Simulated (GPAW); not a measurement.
## Work function of 1T-CrSe2 monolayer at several levels

How far do functional and basis move the work function of 1T-CrSe2 monolayer?

Calculated with GPAW 26.7.0; GPAW, PAW setups; layer in a repeated cell with vacuum, relaxation of atoms and in-plane cell, in the first sound run; inputs show where later runs differ.

Report form: the programs' logs are mostly left out.

## 1. Starting point

The cell holds 3 atoms: 2 Se and 1 Cr. Cell: a = 3.210 Å, b = 3.210 Å, c = 19.269 Å, α = 90.0°, β = 90.0°, γ = 120.0°. Vacuum lies along c.

## 2. Relaxation

Forces are removed first; all later runs use this geometry.

run.py

```python
import json
import numpy as np
from ase import Atoms
from ase.filters import FrechetCellFilter
from ase.optimize import BFGS
from gpaw import GPAW, PW

slab = Atoms(
    ['Se', 'Cr', 'Se'],
    positions=[
        [1.60500, 0.92665, 8.00000],
        [0.00000, 0.00000, 9.63436],
        [-0.00000, 1.85329, 11.26873]],
    cell=[[3.21, 0.0, 0.0], [-1.605, 2.77994, 0.0], [0.0, 0.0, 19.2687]],
    pbc=[True, True, True],
    magmoms=[0.0, 3.0, 0.0])

slab.calc = GPAW(mode=PW(600), xc='PBE', kpts={'size': (12, 12, 1), 'gamma': True},
                 occupations={'name': 'fermi-dirac', 'width': 0.05}, nbands='160%',
                 convergence={'density': 1e-05}, maxiter=200,
                 symmetry={'tolerance': 1e-3}, txt='slab.txt')
result = {}
# The in-plane cell is free; stress needs a cell that repeats along all three vectors
path = []
opt = BFGS(FrechetCellFilter(slab, mask=[1, 1, 0, 0, 0, 1]), maxstep=0.2)
opt.attach(lambda: path.append((slab.get_potential_energy(), slab.positions.tolist(), slab.get_forces().tolist())))
result['relaxed'] = bool(opt.run(fmax=0.02, steps=45))
result['path'] = path
result['cell'] = slab.cell.tolist()
print('in-plane lattice', slab.cell.cellpar().round(4)[[0, 1, 5]])
energy = slab.get_potential_energy()
fermi = slab.calc.get_fermi_level()
v = slab.calc.get_electrostatic_potential().mean((0, 1)) - fermi
n = slab.calc.get_pseudo_density().mean((0, 1))
L = slab.cell[2, 2]
z = np.arange(len(v)) * L / len(v)
low, high = slab.positions[:, 2].min(), slab.positions[:, 2].max()
below, above = np.interp([low - 5.8, high + 5.8], z, v)
slopes = [np.interp(x, z, np.gradient(v, z)) for x in (low - 5.8, high + 5.8)]
eps = np.array([[slab.calc.get_eigenvalues(k, s) for k in range(len(slab.calc.get_ibz_k_points()))]
                for s in range(slab.calc.get_number_of_spins())]) - fermi
top, bottom = eps[eps < 0].max(), eps[eps > 0].min()
dipole = slab.get_dipole_moment()[2]
print(f'energy {energy:.4f} eV, Fermi level {fermi:.4f} eV, dipole {dipole:.5f} e A')
print(f'potential 5.8 A off the faces, from the Fermi level: lower {below:.4f} eV, upper {above:.4f} eV')
print(f'slope of the potential there: lower {slopes[0]:.5f}, upper {slopes[1]:.5f} eV/A')
print(f'nearest levels on the mesh: {top:.4f} and {bottom:.4f} eV')
print('magnetic moment', round(slab.get_magnetic_moment(), 3))
result.update(energy=energy, fermi=fermi, dipole=dipole, below=below, above=above, slopes=slopes, edges=[top, bottom],
              z=z.tolist(), v=v.tolist(), n=n.tolist(), positions=slab.positions.tolist(),
              forces=slab.get_forces(apply_constraint=False).tolist(), moments=slab.get_magnetic_moments().tolist())
json.dump(result, open('result.json', 'w'))
```

Launch:

```console
> OMP_NUM_THREADS=1 OPENBLAS_NUM_THREADS=1 python run.py
```

Run time: 8.8 min. Hardware: 1 thread of Arm Neoverse V1, shared host; peak memory 0.44 GiB.

Numbers from this step:

* dipole along the normal: 5.21e-4 e·Å
* levels nearest the Fermi level on the mesh: -0.005548, 0.003428 eV from the Fermi level
* site moments: -0.1379, 2.402, -0.1379 μB
* sum of the site moments: 2.127 μB

The electrostatic potential energy of an electron (without an applied field's), less the Fermi level, planar mean by z:

z (Å), electrostatic potential energy of an electron (without an applied field's), less the Fermi level, planar mean (eV) and a bar from the least value:
```
      0.0        5.6 ##############################
      0.5        5.6 ##############################
      1.0        5.6 ##############################
      1.5        5.6 ##############################
      2.0        5.6 ##############################
      2.5        5.6 ##############################
      3.0        5.6 ##############################
      3.5        5.6 ##############################
      4.0        5.6 ##############################
      4.5        5.6 ##############################
      5.0        5.6 ##############################
      5.5        5.5 ##############################
      6.0        5.5 ##############################
      6.5        5.2 #############################
      7.0        3.9 ############################
      7.5       -1.7 ####################
      8.0      -16.3 #
      8.5      -10.6 ########
      9.0       -4.6 ################
      9.5      -10.8 ########
     10.0       -7.5 ############
     10.5       -5.2 ################
     11.0      -16.9 
     11.5       -8.9 ###########
     12.0        1.8 #########################
     12.5        4.7 #############################
     13.0        5.4 ##############################
     13.5        5.5 ##############################
     14.0        5.5 ##############################
     14.5        5.6 ##############################
     15.0        5.6 ##############################
     15.5        5.6 ##############################
     16.0        5.6 ##############################
     16.5        5.6 ##############################
     17.0        5.6 ##############################
     17.5        5.6 ##############################
     18.0        5.6 ##############################
     18.5        5.6 ##############################
     19.0        5.6 ##############################
```

The pseudo valence density, planar mean oscillates, so the rows of the table below give means over windows of 0.95 Å about each position, cut where the curve ends. Its maxima inside the range that stand out by 2 % of the span (Å: e/Å³): 7.74: 0.355, 8.60: 0.425, 9.63: 0.488, 10.67: 0.425, 11.53: 0.355. Its minima: 8.09: 0.202, 9.12: 0.364, 10.15: 0.364, 11.18: 0.202.

The pseudo valence density, planar mean by z; means over each step:

```tsv
z (Å)	pseudo valence density, planar mean (e/Å³)
4.27	3.7e-5
5.22	5.8e-4
6.17	0.0101
7.12	0.139
8.07	0.305
9.02	0.398
9.97	0.416
10.92	0.327
11.87	0.219
12.82	0.0226
13.77	0.00130
14.72	7.9e-5
15.67	5.2e-6
```

Site moment by atom:

```tsv
atom	site moment (μB)
Se1	-0.14
Cr2	2.40
Se3	-0.14
```

The relaxation lowered the energy of the cell by 0.254 eV (energies extrapolated to zero smearing; the optimiser's log prints free energies). The largest force left on a free atom is 0.0031 eV/Å.

## 3. The slab's potential

With the geometry fixed, the planar mean of the potential gives the vacuum level on each side.

This step: GPAW, PAW setups; slab in vacuum (GPAW 26.7.0).

The cell differs from the one that the last finished run ended in (c 19.269 → 18.993 Å).

Changes to run.py since step 2:

```diff
@@ -3,4 +3,2 @@
 from ase import Atoms
-from ase.filters import FrechetCellFilter
-from ase.optimize import BFGS
 from gpaw import GPAW, PW
@@ -10,22 +8,15 @@
     positions=[
-        [1.60500, 0.92665, 8.00000],
-        [0.00000, 0.00000, 9.63436],
-        [-0.00000, 1.85329, 11.26873]],
-    cell=[[3.21, 0.0, 0.0], [-1.605, 2.77994, 0.0], [0.0, 0.0, 19.2687]],
-    pbc=[True, True, True],
+        [1.72529, 0.99610, 8.00000],
+        [-0.00000, -0.00000, 9.49638],
+        [-0.00000, 1.99219, 10.99277]],
+    cell=[[3.45058, -0.0, 0.0], [-1.72529, 2.98829, 0.0], [0.0, 0.0, 18.9928]],
+    pbc=[True, True, False],
     magmoms=[0.0, 3.0, 0.0])
 
-slab.calc = GPAW(mode=PW(600), xc='PBE', kpts={'size': (12, 12, 1), 'gamma': True},
+slab.calc = GPAW(mode=PW(400), xc='PBE', kpts={'size': (12, 12, 1), 'gamma': True},
                  occupations={'name': 'fermi-dirac', 'width': 0.05}, nbands='160%',
                  convergence={'density': 1e-05}, maxiter=200,
+                 poissonsolver={'dipolelayer': 'xy'},
                  symmetry={'tolerance': 1e-3}, txt='slab.txt')
 result = {}
-# The in-plane cell is free; stress needs a cell that repeats along all three vectors
-path = []
-opt = BFGS(FrechetCellFilter(slab, mask=[1, 1, 0, 0, 0, 1]), maxstep=0.2)
-opt.attach(lambda: path.append((slab.get_potential_energy(), slab.positions.tolist(), slab.get_forces().tolist())))
-result['relaxed'] = bool(opt.run(fmax=0.02, steps=45))
-result['path'] = path
-result['cell'] = slab.cell.tolist()
-print('in-plane lattice', slab.cell.cellpar().round(4)[[0, 1, 5]])
 energy = slab.get_potential_energy()
```

It took 42 s on 1 thread; peak memory 0.23 GiB.

Numbers from this step:

- dipole along the normal: -7.53e-5 e·Å
- levels nearest the Fermi level on the mesh: -0.007403, 0.004127 eV from the Fermi level
- upper work function: 5.559 eV
- lower work function: 5.553 eV
- site moments: -0.1379, 2.400, -0.1379 μB
- sum of the site moments: 2.124 μB

Table of electrostatic potential energy of an electron (without an applied field's), less the Fermi level, planar mean by z:

```tsv
z (Å)	electrostatic potential energy of an electron (without an applied field's), less the Fermi level, planar mean (eV)
0.0	5.56
0.5	5.55
1.0	5.55
1.5	5.55
2.0	5.55
2.5	5.55
3.0	5.55
3.5	5.55
4.0	5.55
4.5	5.55
5.0	5.55
5.5	5.52
6.0	5.43
6.5	4.98
7.0	3.00
7.5	-4.93
8.0	-18.0
8.5	-7.28
9.0	-5.73
9.5	-11.5
10.0	-5.64
10.5	-7.43
11.0	-18.0
11.5	-4.71
12.0	3.06
12.5	5.00
13.0	5.43
13.5	5.53
14.0	5.55
14.5	5.56
15.0	5.56
15.5	5.56
16.0	5.56
16.5	5.56
17.0	5.56
17.5	5.56
18.0	5.56
18.5	5.56
```

Table of pseudo valence density, planar mean by z:

```tsv
z (Å)	pseudo valence density, planar mean (e/Å³)
0.00	-2.2e-6
0.42	-2.1e-6
1.06	1.9e-6
1.48	1.6e-6
2.11	-6.5e-7
2.53	0
2.95	1.4e-6
3.59	3.8e-6
4.01	1.6e-5
4.64	1.2e-4
5.06	3.9e-4
5.49	0.00134
6.12	0.00892
6.54	0.0321
7.18	0.186
7.60	0.355
8.02	0.201
8.65	0.398
9.07	0.374
9.71	0.439
10.13	0.367
10.76	0.344
11.18	0.278
11.61	0.287
12.24	0.0599
12.66	0.0169
13.29	0.00249
13.72	7.1e-4
14.14	2.0e-4
14.77	3.6e-5
15.19	1.2e-5
15.83	8.5e-7
16.25	0
16.67	7.1e-7
17.30	-1.2e-6
17.73	-1.6e-6
18.36	2.1e-6
18.78	2.2e-6
```

The potential is flat to 5.8e-5 eV/Å where it is read, so the vacuum is wide enough.

## 4. OptPBE vdW: xc = "optPBE-vdW"

The same geometry under optPBE-vdW, to see how far the functional moves the levels against the vacuum (the van der Waals functionals take revPBE setups).

Changes to run.py since step 3:

```diff
@@ -15,3 +15,3 @@
 
-slab.calc = GPAW(mode=PW(400), xc='PBE', kpts={'size': (12, 12, 1), 'gamma': True},
+slab.calc = GPAW(mode=PW(400), xc='optPBE-vdW', kpts={'size': (12, 12, 1), 'gamma': True},
                  occupations={'name': 'fermi-dirac', 'width': 0.05}, nbands='160%',
```

Run time: 54 s. Hardware: 1 thread; peak memory 0.36 GiB.

Numbers from this step:

* dipole along the normal: -7.55e-5 e·Å
* levels nearest the Fermi level on the mesh: -3.36e-5, 0.002336 eV from the Fermi level
* upper work function: 5.787 eV
* lower work function: 5.781 eV
* site moments: -0.1346, 2.398, -0.1346 μB
* sum of the site moments: 2.129 μB

The electrostatic potential energy of an electron (without an applied field's), less the Fermi level, planar mean by z:

```tsv
z (Å)	electrostatic potential energy of an electron (without an applied field's), less the Fermi level, planar mean (eV)
0.0	5.78
0.5	5.78
1.0	5.78
1.5	5.78
2.0	5.78
2.5	5.78
3.0	5.78
3.5	5.78
4.0	5.78
4.5	5.78
5.0	5.77
5.5	5.74
6.0	5.63
6.5	5.15
7.0	3.12
7.5	-4.86
8.0	-18.0
8.5	-7.26
9.0	-5.72
9.5	-11.5
10.0	-5.62
10.5	-7.41
11.0	-17.9
11.5	-4.64
12.0	3.18
12.5	5.17
13.0	5.64
13.5	5.75
14.0	5.78
14.5	5.78
15.0	5.79
15.5	5.79
16.0	5.79
16.5	5.79
17.0	5.79
17.5	5.79
18.0	5.79
18.5	5.79
```

The pseudo valence density, planar mean oscillates, so the rows of the table below give means over windows of 1 Å about each position, cut where the curve ends. Its maxima inside the range that stand out by 2 % of the span (Å: e/Å³): 7.6: 0.354, 8.4: 0.425, 9.5: 0.490, 10.6: 0.425, 11.4: 0.354. Its minima: 8.0: 0.201, 8.9: 0.366, 10.1: 0.366, 11.0: 0.201.

Table of pseudo valence density, planar mean by z; means over each step:

```tsv
z (Å)	pseudo valence density, planar mean (e/Å³)
4	3.6e-5
5	5.6e-4
6	0.00985
7	0.146
8	0.311
9	0.407
10	0.406
11	0.311
12	0.144
13	0.00968
14	5.5e-4
15	3.5e-5
```

Force by atom:

```tsv
atom	x (eV/Å)	y (eV/Å)	z (eV/Å)	size
Se1	0.000	0.000	-0.293	0.293
Cr2	0.000	0.000	0.000	0.000
Se3	0.000	0.000	0.293	0.293
```

The upper face's work function is 5.787 eV, against 5.559 eV in the first plane-wave PBE run at this geometry.

## 5. Self-consistent run: xc = "vdW-DF2"

The same geometry under vdW-DF2, to see how far the functional moves the levels against the vacuum (the van der Waals functionals take revPBE setups).

Changes to run.py since step 4:

```diff
@@ -15,3 +15,3 @@
 
-slab.calc = GPAW(mode=PW(400), xc='optPBE-vdW', kpts={'size': (12, 12, 1), 'gamma': True},
+slab.calc = GPAW(mode=PW(400), xc='vdW-DF2', kpts={'size': (12, 12, 1), 'gamma': True},
                  occupations={'name': 'fermi-dirac', 'width': 0.05}, nbands='160%',
```

The job ended after 52 s (1 thread; peak memory 0.36 GiB).

Numbers from this step:

```
dipole along the normal                    : -7.56e-5 e·Å
levels nearest the Fermi level on the mesh : -0.007677, 0.001051 eV from the Fermi level
upper work function                        : 5.930 eV
lower work function                        : 5.925 eV
site moments                               : -0.1150, 2.347, -0.1150 μB
sum of the site moments                    : 2.117 μB
```

The upper face's work function is 5.930 eV, against 5.559 eV in the first plane-wave PBE run at this geometry.

## 6. Self-consistent run: xc = "revPBE"

The same geometry under revPBE, to see how far the functional moves the levels against the vacuum.

Changes to run.py since step 5:

```diff
@@ -15,3 +15,3 @@
 
-slab.calc = GPAW(mode=PW(400), xc='vdW-DF2', kpts={'size': (12, 12, 1), 'gamma': True},
+slab.calc = GPAW(mode=PW(400), xc='revPBE', kpts={'size': (12, 12, 1), 'gamma': True},
                  occupations={'name': 'fermi-dirac', 'width': 0.05}, nbands='160%',
```

Run time: 42 s. Hardware: 1 thread; peak memory 0.23 GiB.

This step gave:

| Quantity | Value |
| --- | --- |
| dipole along the normal | -7.59e-5 e·Å |
| levels nearest the Fermi level on the mesh | -0.01779, 0.001091 eV from the Fermi level |
| upper work function | 5.483 eV |
| lower work function | 5.478 eV |
| site moments | -0.1453, 2.434, -0.1453 μB |
| sum of the site moments | 2.143 μB |

The upper face's work function is 5.483 eV, against 5.559 eV in the first plane-wave PBE run at this geometry.

## 7. Self-consistent run: xc = "RPBE"

The same geometry under RPBE, to see how far the functional moves the levels against the vacuum.

Changes to run.py since step 6:

```diff
@@ -15,3 +15,3 @@
 
-slab.calc = GPAW(mode=PW(400), xc='revPBE', kpts={'size': (12, 12, 1), 'gamma': True},
+slab.calc = GPAW(mode=PW(400), xc='RPBE', kpts={'size': (12, 12, 1), 'gamma': True},
                  occupations={'name': 'fermi-dirac', 'width': 0.05}, nbands='160%',
```

The job ended after 42 s (1 thread; peak memory 0.23 GiB).

Numbers from this step:

```
dipole along the normal                    : -7.61e-5 e·Å
levels nearest the Fermi level on the mesh : -8.55e-4, 0.01164 eV from the Fermi level
upper work function                        : 5.492 eV
lower work function                        : 5.486 eV
site moments                               : -0.1477, 2.445, -0.1477 μB
sum of the site moments                    : 2.150 μB
```

The upper face's work function is 5.492 eV, against 5.559 eV in the first plane-wave PBE run at this geometry.

## 8. Self-consistent run: xc = "LDA"

The same geometry under LDA, to see how far the functional moves the levels against the vacuum.

Changes to run.py since step 7:

```diff
@@ -15,3 +15,3 @@
 
-slab.calc = GPAW(mode=PW(400), xc='RPBE', kpts={'size': (12, 12, 1), 'gamma': True},
+slab.calc = GPAW(mode=PW(400), xc='LDA', kpts={'size': (12, 12, 1), 'gamma': True},
                  occupations={'name': 'fermi-dirac', 'width': 0.05}, nbands='160%',
```

It took 54 s on 1 thread; peak memory 0.22 GiB.

Numbers from this step:

* dipole along the normal: -7.21e-5 e·Å
* levels nearest the Fermi level on the mesh: -0.01887, 0.01566 eV from the Fermi level
* upper work function: 5.691 eV
* lower work function: 5.685 eV
* site moments: -0.1172, 2.287, -0.1172 μB
* sum of the site moments: 2.053 μB

Electrostatic potential energy of an electron (without an applied field's), less the Fermi level, planar mean against z:

```tsv
z (Å)	electrostatic potential energy of an electron (without an applied field's), less the Fermi level, planar mean (eV)
0.0	5.69
0.5	5.69
1.0	5.69
1.5	5.69
2.0	5.69
2.5	5.69
3.0	5.69
3.5	5.68
4.0	5.68
4.5	5.68
5.0	5.68
5.5	5.66
6.0	5.56
6.5	5.12
7.0	3.13
7.5	-4.75
8.0	-17.8
8.5	-7.04
9.0	-5.50
9.5	-11.3
10.0	-5.41
10.5	-7.19
11.0	-17.8
11.5	-4.54
12.0	3.20
12.5	5.13
13.0	5.57
13.5	5.66
14.0	5.68
14.5	5.69
15.0	5.69
15.5	5.69
16.0	5.69
16.5	5.69
17.0	5.69
17.5	5.69
18.0	5.69
18.5	5.69
```

The upper face's work function is 5.691 eV, against 5.559 eV in the first plane-wave PBE run at this geometry.

## 9. Real-space grid: mode = "fd"

A real-space grid is a second complete basis, so it checks the plane-wave result.

Changes to run.py since step 8:

```diff
@@ -3,3 +3,3 @@
 from ase import Atoms
-from gpaw import GPAW, PW
+from gpaw import GPAW
 
@@ -15,3 +15,3 @@
 
-slab.calc = GPAW(mode=PW(400), xc='LDA', kpts={'size': (12, 12, 1), 'gamma': True},
+slab.calc = GPAW(mode='fd', h=0.18, xc='PBE', kpts={'size': (12, 12, 1), 'gamma': True},
                  occupations={'name': 'fermi-dirac', 'width': 0.05}, nbands='160%',
```

The job ended after 4.1 min (1 thread; peak memory 0.51 GiB).

This step gave:

| Property | Result |
| --- | --- |
| dipole along the normal | -3.19e-4 e·Å |
| levels nearest the Fermi level on the mesh | -0.003121, 0.002526 eV from the Fermi level |
| upper work function | 5.562 eV |
| lower work function | 5.556 eV |
| site moments | -0.1381, 2.407, -0.1381 μB |
| sum of the site moments | 2.131 μB |

The upper face's work function is 5.562 eV, against 5.559 eV in the first plane-wave PBE run at this geometry.

[end of part 1 of 2]

[Logs are printed without paths, hosts, clocks, repeated set-up lines and the standing remarks that a program may print on its own settings, such as how far it seeks lower states.]

[Hosts, paths, dates, database ids (printed as entryN), source tags and the programs' standing remarks are cut or masked in the printed files.]
